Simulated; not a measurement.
# CH2 on Zr(0001), bridge start, 2x2 cell: photoemission fingerprints

Wanted: core-level shifts and unfolded surface bands for CH2 on Zr(0001), bridge start, 2x2 cell.

Calculated with an electronic-structure code; DFT, PBE, plane-wave PAW, default files, scalar-relativistic.

## 1. Set-up

The cell holds 4 atoms: 4 Zr. Its edges and angles: a = 3.230 Å, b = 3.230 Å, c = 22.755 Å, α = 90.0°, β = 90.0°, γ = 60.0°. It derives from Zr. Vacuum lies along c.

## 2. The clean face

The clean face is the reference for what the added atoms change.

Input file input.yaml:

```yaml
crystal:
  lattice:
    - [3.23, 0.0, 0.0]
    - [1.615, 2.7972620542, 0.0]
    - [0.0, 0.0, 22.755]
  atoms:
    - { symbol: Zr, position: [0.0, 0.0, 0.670402109] }
    - { symbol: Zr, position: [0.666666667, 0.666666667, 0.556800703] }
    - { symbol: Zr, position: [0.0, 0.0, 0.443199297] }
    - { symbol: Zr, position: [0.666666667, 0.666666667, 0.329597891] }
kpoints:
  mp_grid: { grid: [18, 18, 1] }
scf:
  occupations: { method: fermi_dirac, width: 0.05 }
  n_extra_bands: 12
hamiltonian:
  xc: pbe
  pseudopotentials: { kind: paw }
output:
  forces: true
  write_potential: true
  volumetric_format: []
  dos:
    projected: true
    de: 0.05
    e_range: [-30, 12]
    method: { smearing: { sigma: 0.1, scheme: gaussian } }
efield:
  axis: 3
  dipole_correction: true
relax:
  f_tol: 0.03
  max_steps: 50
  constraints: [{ sites: [2, 3] }]
```

On the command line:

```bash
$ dft run input.yaml --threads 8 --pin off --max-ram 20480MiB --backend cpu --events-out ev --progress --plain --runs-dir out
```

Numbers of over 12 decimals in the logs are rounded to 6 here.

Output:

```text
scf.n_extra_bands = 12 over 24 filled bands (N_el = 48.0): the run solves 36 bands
Engine: dft, x86_64-unknown-linux-gnu
Pseudopotentials: kind: paw
Pseudopotential: Zr, paw, valence charge 12, recommended cutoff 420 eV (normal), Zr.paw
Functional definition: PBE
  parameter kappa = 0.804
  parameter beta = 0.066725
  exchange = pbe_x(kappa = kappa, mu = beta*pi^2/3)
  correlation = pbe_c(beta = beta)
Crystal: 4 atoms, lattice volume = 205.595 Å³
Basis set: ecut = 420 eV, 4109 PW (Γ), exchange–correlation on 48×48×320 points (8 copies of the dense FFT grid, shifted against one another)
Bands: 36, of which v1, the nominal top of the filled ones, is band 24 counted from 1 (23 counted from 0)
Symmetry: 6 space group operations
k-points: 37 of 324 (time reversal used)
Non-local potential: Zr, projectors of the file, l = 0: 3, l = 1: 2, l = 2: 2, l = 3: 2
PAW form: soft (Blöchl's): semilocal exchange-correlation on the pseudo side does not see the compensation charge
PAW one-centre angular grid: Zr, 590 points (default); XC on 64 Gauss nodes
Initial density: superposition of atomic densities (neutral atoms: chi_scale 0, normalization atom), corrected by the library's trained network
Initial wavefunctions: pseudopotential atomic-orbital guess
Functional: x = pbe(κ = 0.804, μ = 0.219515), c = pbe(β = 0.066725)
SCF iter   1: F=—  HF=-16733.460048 eV  |F-HF|=—  |Δ(HF+E_count)|=         —  Δρ=5.03e-3  dr2=5.61e-1  ethr=1.77e-3  p=0.000 e·Å  D=1.01e-13 V/Å  ΔV_dip=-0.00 eV  dr2_dipole=1.52e-5  V_vac-E_F(+/−)=4.14/4.14 eV  ⟨swp⟩=5.5  Hψ=5623  notcnv=0  defer=12
efield: sawtooth ramp at fractional position 0.9500 (placed from the atoms, in the widest stretch of the axis that holds none; the zero of the levels goes with the place), width 0.1000; the density the first Hamiltonian is built on has a dipole p = 0.000 e·Å; the dipole correction subtracts the counter field D = 1.01e-13 V/Å, which shifts the + side's vacuum level by -0.00 eV against the − side's; the planar-averaged density in the ramp window peaks in size at 7.5e-5 e/Å³
preconditioner: auto → LDOS  [metal: Δε(μ)=0.020 eV  Ē_g=3.546 eV  σ=0.050 eV  W_gap=0.10  n_scr=14 (ndim 8)  ℏωp=10.4 eV  f_vac=0.462  D(μ)=7.38/eV (n_scr^D=72)  β→1.0]
SCF iter   2: F=—  HF=-16733.448032 eV  |F-HF|=—  |Δ(HF+E_count)|=   1.20e-2  Δρ=1.31e-3  dr2=9.06e-3  ethr=1.17e-3  p=0.000 e·Å  D=1.84e-5 V/Å  ΔV_dip=-0.00 eV  dr2_dipole=1.40e-5  V_vac-E_F(+/−)=4.16/4.16 eV  ⟨swp⟩=1.4  Hψ=1648  notcnv=0  defer=34
SCF iter   3: F=—  HF=-16733.448413 eV  |F-HF|=—  |Δ(HF+E_count)|=   3.81e-4  Δρ=4.71e-4  dr2=3.19e-3  ethr=1.89e-5  p=0.000 e·Å  D=2.73e-6 V/Å  ΔV_dip=-0.00 eV  dr2_dipole=2.42e-7  V_vac-E_F(+/−)=4.17/4.17 eV  ⟨swp⟩=2.4  Hψ=1897  notcnv=0  defer=76
SCF iter   4: F=—  HF=-16733.448494 eV  |F-HF|=—  |Δ(HF+E_count)|=   8.05e-5  Δρ=1.88e-4  dr2=2.17e-4  ethr=6.64e-6  p=-0.000 e·Å  D=-2.79e-6 V/Å  ΔV_dip=0.00 eV  dr2_dipole=1.58e-8  V_vac-E_F(+/−)=4.17/4.17 eV  ⟨swp⟩=1.0  Hψ=1254  notcnv=0  defer=76
iter 5 did not close the SCF: its close was put off for the readings that it lacked (scf_convergence_deferred on its scf_iter line)
SCF iter   5: F=-16733.448502 eV  HF=-16733.448500 eV  |F-HF|=1.80e-6  |Δ(HF+E_count)|=   6.88e-6  Δρ=6.21e-5  dr2=1.17e-5  ethr=4.51e-7  p=-0.000 e·Å  D=-1.95e-6 V/Å  ΔV_dip=0.00 eV  dr2_dipole=9.55e-9  V_vac-E_F(+/−)=4.17/4.17 eV  ⟨swp⟩=2.1  Hψ=1652  notcnv=0  defer=76
SCF iter   6: F=-16733.448506 eV  HF=-16733.448506 eV  |F-HF|=3.81e-7  |Δ(HF+E_count)|=   5.38e-6  Δρ=2.07e-5  dr2=1.88e-6  ethr=2.45e-8  p=-0.000 e·Å  D=-9.62e-7 V/Å  ΔV_dip=0.00 eV  dr2_dipole=1.62e-9  V_vac-E_F(+/−)=4.17/4.17 eV  ⟨swp⟩=12.5  Hψ=10887  notcnv=0
WARN: efield: at this solve's end the planar-averaged density reaches 1.23e-5 e/Å³ inside the ramp window [0.9061, 0.0939] (bound 1e-5 e/Å³); the window's nearer edge stands 5.36 Å from this solve's nearest atom along the axis. Its work functions, free energy, forces, stress, dipole, levels and responses can be off, and this figure does not tell by how much. A short vacuum, a low `basis.ecutwfc` or `basis.ecutrho_ratio` and negative occupations (`scf.occupations.method`) can put density there. See the manual's quickstart, § The vacuum guard
SCF 1 converged in 6 iterations: F = -16733.448506 eV  dr2 = 1.88e-6
  greatest PAW one-centre occupation: 0.996 electrons in one spin orbital (limit 2), on the Zr atom at site 3 (counted from 0), in its partial waves of l = 0
relax step   1: F+E_penalty+E_count = -16733.44850620 eV  Δ(F+E_penalty+E_count) = +0.000e0 eV  max|allowed force component| = 6.210e-1 eV/Å  Δτ_max = 0.0000 Å  (6 SCF iters, dr2 threshold 2.25e-5 eV, accepted)
Initial density: handed on by an earlier stage of this run
Initial wavefunctions: those handed on with the density
SCF iter   1: F=—  HF=-16733.588643 eV  |F-HF|=—  |Δ(HF+E_count)|=         —  Δρ=8.11e-3  dr2=1.67e0  ethr=3.10e-3  p=-0.000 e·Å  D=-1.33e-6 V/Å  ΔV_dip=0.00 eV  dr2_dipole=1.89e-1  V_vac-E_F(+/−)=4.16/4.16 eV  ⟨swp⟩=3.8  Hψ=3386  notcnv=0  defer=66
efield: sawtooth ramp at fractional position 0.9500 (handed on by an earlier solve), width 0.1000; the density the first Hamiltonian is built on has a dipole p = -0.000 e·Å; the dipole correction subtracts the counter field D = -1.33e-6 V/Å, which shifts the + side's vacuum level by +0.00 eV against the − side's; the planar-averaged density in the ramp window peaks in size at 1.3e-5 e/Å³
preconditioner: auto → LDOS  [metal: Δε(μ)=0.012 eV  Ē_g=3.621 eV  σ=0.050 eV  W_gap=0.06  n_scr=14 (ndim 8)  ℏωp=10.4 eV  f_vac=0.468  D(μ)=6.92/eV (n_scr^D=58)  β→1.0]
SCF iter   2: F=—  HF=-16733.496095 eV  |F-HF|=—  |Δ(HF+E_count)|=   9.25e-2  Δρ=4.90e-3  dr2=2.39e-1  ethr=3.10e-3  p=0.011 e·Å  D=1.01e-2 V/Å  ΔV_dip=-0.23 eV  dr2_dipole=4.12e-2  V_vac-E_F(+/−)=3.95/4.18 eV  ⟨swp⟩=2.1  Hψ=2208  notcnv=0  defer=74
SCF iter   3: F=—  HF=-16733.477908 eV  |F-HF|=—  |Δ(HF+E_count)|=   1.82e-2  Δρ=1.97e-3  dr2=5.40e-2  ethr=4.98e-4  p=0.005 e·Å  D=4.81e-3 V/Å  ΔV_dip=-0.11 eV  dr2_dipole=9.21e-3  V_vac-E_F(+/−)=4.08/4.19 eV  ⟨swp⟩=2.6  Hψ=2081  notcnv=0  defer=74
SCF iter   4: F=—  HF=-16733.472888 eV  |F-HF|=—  |Δ(HF+E_count)|=   5.02e-3  Δρ=4.36e-4  dr2=5.42e-3  ethr=1.13e-4  p=0.005 e·Å  D=4.41e-3 V/Å  ΔV_dip=-0.10 eV  dr2_dipole=2.12e-3  V_vac-E_F(+/−)=4.09/4.19 eV  ⟨swp⟩=2.3  Hψ=1855  notcnv=0  defer=74
[...]
SCF iter   3: F=—  HF=-16733.493829 eV  |F-HF|=—  |Δ(HF+E_count)|=   3.51e-3  Δρ=7.23e-4  dr2=4.08e-3  ethr=1.16e-4  p=0.001 e·Å  D=1.27e-3 V/Å  ΔV_dip=-0.03 eV  dr2_dipole=1.04e-4  V_vac-E_F(+/−)=4.16/4.19 eV  ⟨swp⟩=2.0  Hψ=1980  notcnv=0  defer=73
SCF iter   4: F=—  HF=-16733.493109 eV  |F-HF|=—  |Δ(HF+E_count)|=   7.20e-4  Δρ=2.02e-4  dr2=1.56e-4  ethr=8.51e-6  p=0.001 e·Å  D=8.64e-4 V/Å  ΔV_dip=-0.02 eV  dr2_dipole=3.19e-5  V_vac-E_F(+/−)=4.17/4.19 eV  ⟨swp⟩=2.1  Hψ=1970  notcnv=0  defer=75
SCF iter   5: F=-16733.493143 eV  HF=-16733.493151 eV  |F-HF|=8.34e-6  |Δ(HF+E_count)|=   4.28e-5  Δρ=6.62e-5  dr2=1.64e-5  ethr=3.68e-8  p=0.001 e·Å  D=6.28e-4 V/Å  ΔV_dip=-0.01 eV  dr2_dipole=1.21e-6  V_vac-E_F(+/−)=4.17/4.18 eV  ⟨swp⟩=14.5  Hψ=11627  notcnv=0
WARN: efield: at this solve's end the planar-averaged density reaches 1.04e-5 e/Å³ inside the ramp window [0.9048, 0.0927] (bound 1e-5 e/Å³); the window's nearer edge stands 5.39 Å from this solve's nearest atom along the axis. Its work functions, free energy, forces, stress, dipole, levels and responses can be off, and this figure does not tell by how much. A short vacuum, a low `basis.ecutwfc` or `basis.ecutrho_ratio` and negative occupations (`scf.occupations.method`) can put density there. See the manual's quickstart, § The vacuum guard
SCF 3 converged in 5 iterations: F = -16733.493143 eV  dr2 = 1.64e-5
relax step   3: F+E_penalty+E_count = -16733.49314299 eV  Δ(F+E_penalty+E_count) = -2.055e-2 eV  max|allowed force component| = 6.888e-2 eV/Å  Δτ_max = 0.0614 Å  (5 SCF iters, dr2 threshold 1.77e-5 eV, accepted)
SCF iter   1: F=—  HF=-16733.494416 eV  |F-HF|=—  |Δ(HF+E_count)|=         —  Δρ=6.57e-4  dr2=1.44e-2  ethr=2.00e-4  p=0.001 e·Å  D=6.28e-4 V/Å  ΔV_dip=-0.01 eV  dr2_dipole=3.05e-3  V_vac-E_F(+/−)=4.17/4.18 eV  ⟨swp⟩=2.2  Hψ=2245  notcnv=0  defer=72
efield: sawtooth ramp at fractional position 0.9488 (handed on by an earlier solve), width 0.1000; the density the first Hamiltonian is built on has a dipole p = 0.001 e·Å; the dipole correction subtracts the counter field D = 6.28e-4 V/Å, which shifts the + side's vacuum level by -0.01 eV against the − side's; the planar-averaged density in the ramp window peaks in size at 1.0e-5 e/Å³
preconditioner: auto → LDOS  [metal: Δε(μ)=0.013 eV  Ē_g=3.573 eV  σ=0.050 eV  W_gap=0.07  n_scr=14 (ndim 8)  ℏωp=10.4 eV  f_vac=0.465  D(μ)=7.40/eV (n_scr^D=72)  β→1.0]
SCF iter   2: F=—  HF=-16733.493863 eV  |F-HF|=—  |Δ(HF+E_count)|=   5.53e-4  Δρ=3.31e-4  dr2=9.55e-4  ethr=3.00e-5  p=0.001 e·Å  D=1.10e-3 V/Å  ΔV_dip=-0.02 eV  dr2_dipole=1.01e-6  V_vac-E_F(+/−)=4.16/4.18 eV  ⟨swp⟩=1.0  Hψ=1628  notcnv=0  defer=72
SCF iter   3: F=—  HF=-16733.493823 eV  |F-HF|=—  |Δ(HF+E_count)|=   4.01e-5  Δρ=1.34e-4  dr2=1.77e-4  ethr=1.99e-6  p=0.001 e·Å  D=8.84e-4 V/Å  ΔV_dip=-0.02 eV  dr2_dipole=2.48e-6  V_vac-E_F(+/−)=4.16/4.18 eV  ⟨swp⟩=2.1  Hψ=1838  notcnv=0  defer=72
SCF iter   4: F=—  HF=-16733.493791 eV  |F-HF|=—  |Δ(HF+E_count)|=   3.15e-5  Δρ=2.85e-5  dr2=8.63e-6  ethr=3.69e-7  p=0.001 e·Å  D=9.43e-4 V/Å  ΔV_dip=-0.02 eV  dr2_dipole=9.18e-7  V_vac-E_F(+/−)=4.16/4.18 eV  ⟨swp⟩=2.2  Hψ=1732  notcnv=0  defer=72
SCF iter   5: F=—  HF=-16733.493673 eV  |F-HF|=—  |Δ(HF+E_count)|=   1.19e-4  Δρ=8.76e-6  dr2=3.06e-7  ethr=1.80e-8  p=0.001 e·Å  D=9.68e-4 V/Å  ΔV_dip=-0.02 eV  dr2_dipole=4.11e-10  V_vac-E_F(+/−)=4.16/4.18 eV  ⟨swp⟩=1.7  Hψ=1507  notcnv=0  defer=72
SCF iter   6: F=-16733.493673 eV  HF=-16733.493673 eV  |F-HF|=4.21e-9  |Δ(HF+E_count)|=   9.10e-8  Δρ=2.43e-6  dr2=2.10e-8  ethr=2.08e-10  p=0.001 e·Å  D=9.75e-4 V/Å  ΔV_dip=-0.02 eV  dr2_dipole=1.43e-9  V_vac-E_F(+/−)=4.16/4.18 eV  ⟨swp⟩=12.7  Hψ=9101  notcnv=0
WARN: efield: at this solve's end the planar-averaged density reaches 1.02e-5 e/Å³ inside the ramp window [0.9048, 0.0927] (bound 1e-5 e/Å³); the window's nearer edge stands 5.39 Å from this solve's nearest atom along the axis. Its work functions, free energy, forces, stress, dipole, levels and responses can be off, and this figure does not tell by how much. A short vacuum, a low `basis.ecutwfc` or `basis.ecutrho_ratio` and negative occupations (`scf.occupations.method`) can put density there. See the manual's quickstart, § The vacuum guard
SCF 4 converged in 6 iterations: F = -16733.493673 eV  dr2 = 2.10e-8
relax step   4: F+E_penalty+E_count = -16733.49367284 eV  Δ(F+E_penalty+E_count) = -5.298e-4 eV  max|allowed force component| = 2.473e-2 eV/Å  Δτ_max = 0.0110 Å  (6 SCF iters, accepted)
NSCF: frozen V_eff on 37 k-points
the band table was solved once a step of the walk had ended and its energy, with any forces and stress, was formed, with the checks that follow a solve (6172 applications of the Hamiltonian). They found nothing against the state; the energy, forces and stress were not computed again (output.eigenvalues in the input reference)
WARN: The output density's exchange-correlation potential varies sharply where the density is thin. Do not read a vacuum level from v_tot or v_xc, or from such a field of the output density. On a cell that repeats whose density bears no net charge and no dipole along the vacuum's axis use v_es (v_loc + v_h of the components); under efield.dipole_correction with no amplitude use v_es + v_field, which holds any externa [...]
SCF converged after 6 iterations
Free energy (F): -16733.493673 eV
Harris-Foulkes:  -16733.493673 eV  (|F-HF|=4.21e-9)
Internal energy: -16733.434026 eV  (E = F + TS)
E sigma→0 (E₀):  -16733.463850 eV
Entropy (-TS):   -0.059646 eV (-14.912 meV/atom)
Fermi energy:    4.185520 eV
Dipole field:    D = 0.001025 V/Å  (p = 0.001164 e·Å, saw-weighted, corrected)
Work function:   Φ+ = 4.1589 eV   Φ− = 4.1823 eV
Levels:          The Fermi level and band energies are counted from a zero that moves with the ramp; work functions are not
Vacuum region:   at the solve's end the planar-averaged density reaches 1.02e-5 e/Å³ inside the ramp window [0.9048, 0.0927] (bound 1e-5 e/Å³)
--- Per-component energies (eV) ---
  E_band       = -857.750136
  E_kinetic    = 1325.804278
  E_local      = -29614.385223  (includes V_loc(G=0)·N_el)
  E_nonlocal   = 323.541958
  E_hartree    = 14094.149518
  E_xc         = -642.804207
  E_vxc        = -758.561518  (∫ρ·V_xc dr)
  E_paw        = -11816.647275  (= ΣΔE_a)
  E_vpaw       = -322.451349  (= ΣTr[D̂ρ^β])
  E_aug_tail   = 0.000098  (compensation charges beyond the density's cutoff)
  E_efield     = 0.000001  (sawtooth field / dipole correction)
  E_vefield    = -0.001702  (∫n·V_field dr)
  E_ewald      = 9596.906826
  E_smearing   = -0.059646  (= −TS)
  E_closure    = -0.000000  (closes the sum)
  Σ components = -16733.493673   (vs F -16733.493673, Δ=0.00e0)
--- Forces (eV/Å), atoms counted from 1 ---
  atom   1  Zr    -0.00000000     0.00000000     0.00304962
  atom   2  Zr    -0.00000000    -0.00000000    -0.02473090
  atom   3  Zr     0.00000000     0.00000000    -0.50665430
  atom   4  Zr    -0.00000000     0.00000000     0.52829791
  max |Σ_I F_I| component: 3.77e-5 eV/Å
--- Band table (eV; the first three rows and the last of 37) ---
  k-point 0: bands = [... 20 lower, 3.9329, 4.2358, 4.7262, 4.8150, 4.9547, 4.9547, 5.0520, 5.0520, ... 8 higher]
  k-point 1: bands = [... 20 lower, 3.8917, 4.2370, 4.6202, 4.6880, 4.9041, 5.0092, 5.0217, 5.1219, ... 8 higher]
  k-point 2: bands = [... 20 lower, 3.7568, 4.1526, 4.3788, 4.4838, 4.6935, 4.8426, 5.1105, 5.2078, ... 8 higher]
  k-point 36: bands = [... 20 lower, 3.1487, 3.3630, 3.4368, 4.2308, 4.2468, 4.2951, 4.3473, 4.4526, ... 8 higher]
--- Relaxed structure (4 steps of the walk, 4 accepted, 0 SCFs on fresh bases) ---
  F+E_penalty+E_count = -16733.49367284 eV   max|allowed force component| = 2.473e-2 eV/Å
  atoms:
    - { symbol: Zr, position: [7.2598222171401205e-19, 0, 0.667618] }
    - { symbol: Zr, position: [0.666667, 0.666667, 0.560772] }
    - { symbol: Zr, position: [0.0, 0.0, 0.443199] }
    - { symbol: Zr, position: [0.666667, 0.666667, 0.329598] }
```

Wall time 14 s (8 threads of Intel Xeon Platinum 8259CL at 2.50GHz (Skylake/Cascade Lake), shared host); peak memory 0.89 GiB; 76 s of CPU time.

Relaxation path:

```tsv
step	energy less that of the first step (eV)	largest force component (eV/Å)
1	0.0000	0.6210
2	-0.0241	0.5316
3	-0.0446	0.0689
4	-0.0452	0.0247
```

Forces are held to the 6 operations that the run works with; a distortion that breaks them can't arise in this run.

The atoms that moved most (Å):

```tsv
atom	dx	dy	dz	length
Zr2	0.000	0.000	0.090	0.090
Zr1	0.000	0.000	-0.063	0.063
```

The relaxed structure:

```xyz
4
Lattice="3.2300 0.0000 0.0000 1.6150 2.7973 0.0000 0.0000 0.0000 22.7550" Properties=species:S:1:pos:R:3
Zr    0.0000    0.0000   15.1916
Zr    3.2300    1.8648   12.7604
Zr    0.0000    0.0000   10.0850
Zr    3.2300    1.8648    7.5000
```

Numbers from this step:

```
free energy                                    : -16733.4937 eV
energy at zero smearing                        : -16733.4638 eV
smearing term TS                               : 0.05965 eV
Fermi energy                                   : 4.186 eV
symmetry operations                            : 6
zero of energy                                 : Fermi level
share of occupied states in no projected shell : 0.0069 of the occupied states in the window
DOS at the Fermi level                         : 7.377 states/eV/cell
work function, upper face                      : 4.159 eV
work function, lower face                      : 4.181 eV
```

The DOS has structure finer than the step of the table below, so its rows give means over 2 eV, whole bins alone (the curve runs from -29.1 to 2.77 eV). Peaks (eV: height): total -27.2: 26.1, -26.7: 27.0, -0.8: 8.27, 0.9: 9.67; Zr 4d -0.8: 7.21, 0.4: 7.21, 0.9: 8.62, 1.7: 6.59; Zr 5s -3.8: 0.850, -2.7: 1.38, -2.2: 1.24, -0.8: 0.781; Zr 5p* 0.7: 0.618, 1.4: 0.607, 1.8: 0.480, 2.5: 0.297; Zr 4p -27.2: 25.6, -26.7: 26.7.

* holds the states left over by the projection beside any projected weight of its own. The DOS by E, zero at the Fermi level; means over each step; values in states/eV/cell:

```tsv
E (eV)	total	Zr 4d	Zr 5s	Zr 5p*	Zr 4p
-28	3.77	0.0405	0.0323	0	3.70
-26	8.23	0.0545	0.0314	0	8.14
-24	0	0	0	0	0
-22	0	0	0	0	0
-20	0	0	0	0	0
-18	0	0	0	0	0
-16	0	0	0	0	0
-14	0	0	0	0	0
-12	0	0	0	0	0
-10	0	0	0	0	0
-8	0	0	0	0	0
-6	0.0291	1.2e-4	0.0286	3.1e-4	0
-4	0.686	0.0935	0.573	0.0200	0
-2	4.35	3.46	0.789	0.102	0
0	6.66	5.77	0.503	0.382	0
```

Simulated valence spectra by photon energy, shown to 13 eV, since a deeper line would dwarf them at some energies; the 100 % can be that line's tail at the edge; this run's widths, added to any smearing of the DOS itself: Gaussian 0.45 eV, Lorentzian 0.2 eV plus 0.08 an eV of depth. Intensity against binding energy, zero at the Fermi level; values in % of the maximum within 13 eV:

```tsv
binding energy (eV)	21.2 eV	60 eV	250 eV	1486.7 eV	8047.8 eV
-1.0	3.10	3.60	3.43	4.26	5.80
-0.5	8.53	9.10	8.88	9.72	10.3
0.0	53.3	54.4	53.6	54.2	46.1
0.5	85.0	86.0	85.3	85.9	71.9
1.0	97.9	98.0	97.8	97.4	74.1
1.5	76.5	77.3	76.9	77.1	64.4
2.0	71.1	74.0	72.9	75.8	89.3
2.5	51.3	56.9	54.6	59.6	99.4
3.0	22.2	28.2	25.7	31.7	81.1
3.5	8.08	13.0	11.0	16.2	58.5
4.0	3.77	7.69	6.12	10.5	44.2
4.5	2.12	5.02	3.90	7.34	31.6
5.0	1.33	3.36	2.61	5.23	20.9
5.5	0.922	2.23	1.77	3.69	12.0
6.0	0.689	1.71	1.37	3.04	8.25
6.5	0.541	1.50	1.19	2.83	7.22
7.0	0.438	1.39	1.09	2.76	6.88
7.5	0.363	1.34	1.03	2.76	6.82
8.0	0.306	1.31	0.997	2.80	6.90
8.5	0.261	1.31	0.983	2.88	7.08
9.0	0.226	1.32	0.983	2.98	7.33
9.5	0.198	1.35	0.994	3.10	7.63
10.0	0.174	1.39	1.02	3.24	8.00
10.5	0.155	1.44	1.05	3.40	8.41
11.0	0.139	1.50	1.08	3.59	8.88
11.5	-	1.58	1.13	3.80	9.42
12.0	-	1.66	1.19	4.03	10.0
12.5	-	1.76	1.25	4.29	10.7
```

The planar mean, electrostatic potential oscillates, so the rows of the table below give means over windows of 1 Å about each position, cut where the curve ends. Its maxima inside the range that stand out by 2 % of the span (Å: eV): 8.8: -0.0689, 11.4: 0.223, 13.9: -1.02. Its minima: 7.5: -18.1, 10.1: -17.9, 12.8: -17.8, 15.2: -18.1.

From the Fermi level. The planar mean, electrostatic potential by z; means over each step:

z (Å), planar mean, electrostatic potential (eV) and a bar from the least value:
```
        0        4.2 ##############################
        1        4.2 ##############################
        2        4.2 ##############################
        3        4.2 ##############################
        4        4.1 ##############################
        5        3.9 #############################
        6        1.6 ##########################
        7      -10.9 #######
        8      -10.5 #######
        9       -2.3 ####################
       10      -15.2 
       11       -4.0 #################
       12       -6.2 ##############
       13      -14.0 ##
       14       -2.7 ###################
       15      -14.7 #
       16       -5.7 ###############
       17        2.8 ############################
       18        4.0 ##############################
       19        4.1 ##############################
       20        4.2 ##############################
       21        4.2 ##############################
       22        4.2 ##############################
```

Recipe: projected DOS times atomic cross section and asymmetry factor (linear light, 0° from the polarisation), occupied states only, Fermi edge at 77 K, a Lorentzian width of 0.2 eV growing by 0.08 eV per eV of binding energy, and a resolution of 0.45 eV. Each atom is damped by exp[−depth/(λ cos θ)], θ = 0° from the normal, λ from the universal curve. Curves are cut 10 eV under the photon energy, above any shell that the free atom's threshold puts out of reach, or at the lower edge of the window: 11.2 eV at 21.2 eV, 29.1 eV at 60 eV, 29.1 eV at 250 eV, 29.1 eV at 1486.7 eV and 29.1 eV at 8047.8 eV. Matrix elements of the solid and inelastic losses aren't modelled, nor non-dipole terms, which matter above 3 keV.

Share of each shell in the spectrum's area (%), by photon energy:

```tsv
shell	21.2 eV	60 eV	250 eV	1486.7 eV	8047.8 eV
Zr 5s	0.3	2.2	1.7	1.5	4.7
Zr 4p	0.0	74.8	67.7	88.1	93.5
Zr 4d	99.5	23.0	30.5	10.3	1.8
```

At the Fermi level the DOS is 7.38 states/eV a cell, and on the broadened curves Zr 4d holds 86 % of the total there.

(Continued in part 2 of 4.)

[Logs are printed without paths, hosts, clocks, repeated set-up lines and the standing remarks that a program may print on its own settings, such as how far it seeks lower states.]

[Hosts, paths, dates, database ids (printed as entryN), source tags and the programs' standing remarks are cut or masked in the printed files.]

[Maps of the electrostatic potential energy from the program leave out the sawtooth potential of an applied field or a dipole correction, so their vacuum need not be flat; work functions include it.]
